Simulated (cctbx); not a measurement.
## Tb2Be3S2 across an absorption edge

Space group Pmm2 (no. 25), a = 4.0830 Å, b = 5.4350 Å, c = 5.7800 Å, α = 90.00°, β = 90.00°, γ = 90.00°.

```
atom  mult.    x       y       z  Ueq (Å²)
 Tb1      1    0     1/2  0.2506    0.0115
 Tb2      1    0       0  0.7490    0.0105
  S1      1  1/2     1/2  0.7087    0.0155
  S2      1  1/2       0  0.3056    0.0126
 Be1      1    0       0  0.1775    0.0218
 Be2      2  1/2  0.7470  0.9982    0.0284
```

The model was made for the exercise: a known structure type with other elements put in, its volume estimated, not relaxed; displacement parameters are assumed.

Calculated with cctbx: free-atom f′ and f″ from the Sasaki tables, no fine structure; amplitudes in electrons.

```
E (eV)  F 0 2 1  F 1 0 0  F 0 0 2  F 1 1 1
  6914      9.9     70.9    109.3    113.0
  7264      9.9     67.1    105.5    109.2
  7394      9.9     63.9    102.3    106.0
  7454      9.9     60.8     99.2    102.9
  7484      9.9     58.1     96.6    100.3
  7499      9.9     55.2     93.7     97.4
  7506      9.8     52.6     91.1     94.8
  7510      9.8     49.8     88.4     92.1
  7518      9.8     52.3     89.7     93.6
  7522      9.9     55.4     92.9     96.8
  7529      9.9     58.1     95.6     99.5
  7544      9.9     61.0     98.6    102.5
  7574      9.9     63.9    101.6    105.5
  7664      9.9     67.5    105.3    109.1
  7914      9.9     70.2    108.0    111.8
```

**Question.** Which edge is crossed, and why do the reflections move as they do?

The L3 edge of Tb. The edge is at 7514 eV. f′ of Tb falls from -11.9 e at 7394 eV to -19.1 e at 4 eV below it, and f″ steps from 3.66 to 10.59 e across it. Over that approach |F| changes by -1 % (0 2 1), -22 % (1 0 0), -14 % (0 0 2) and -13 % (1 1 1): a reflection falls where Tb scatters in phase with the total and rises where it scatters against it; it hardly moves where the Tb term is small or cancels by symmetry or lies in quadrature to the total. The f″ term interferes with the normal scattering with opposite sign for the two Friedel mates. The largest Friedel difference in the scan is 2.0 % of the mean (0 2 1, at 7506 eV).

Cost of the run (cctbx, resonant scattering, Tb2Be3S2): 0.39 s of wall time on 1 thread of Arm Neoverse N1, shared host.

[Logs are printed without paths, hosts, clocks, repeated set-up lines and the standing remarks that a program may print on its own settings, such as how far it seeks lower states.]
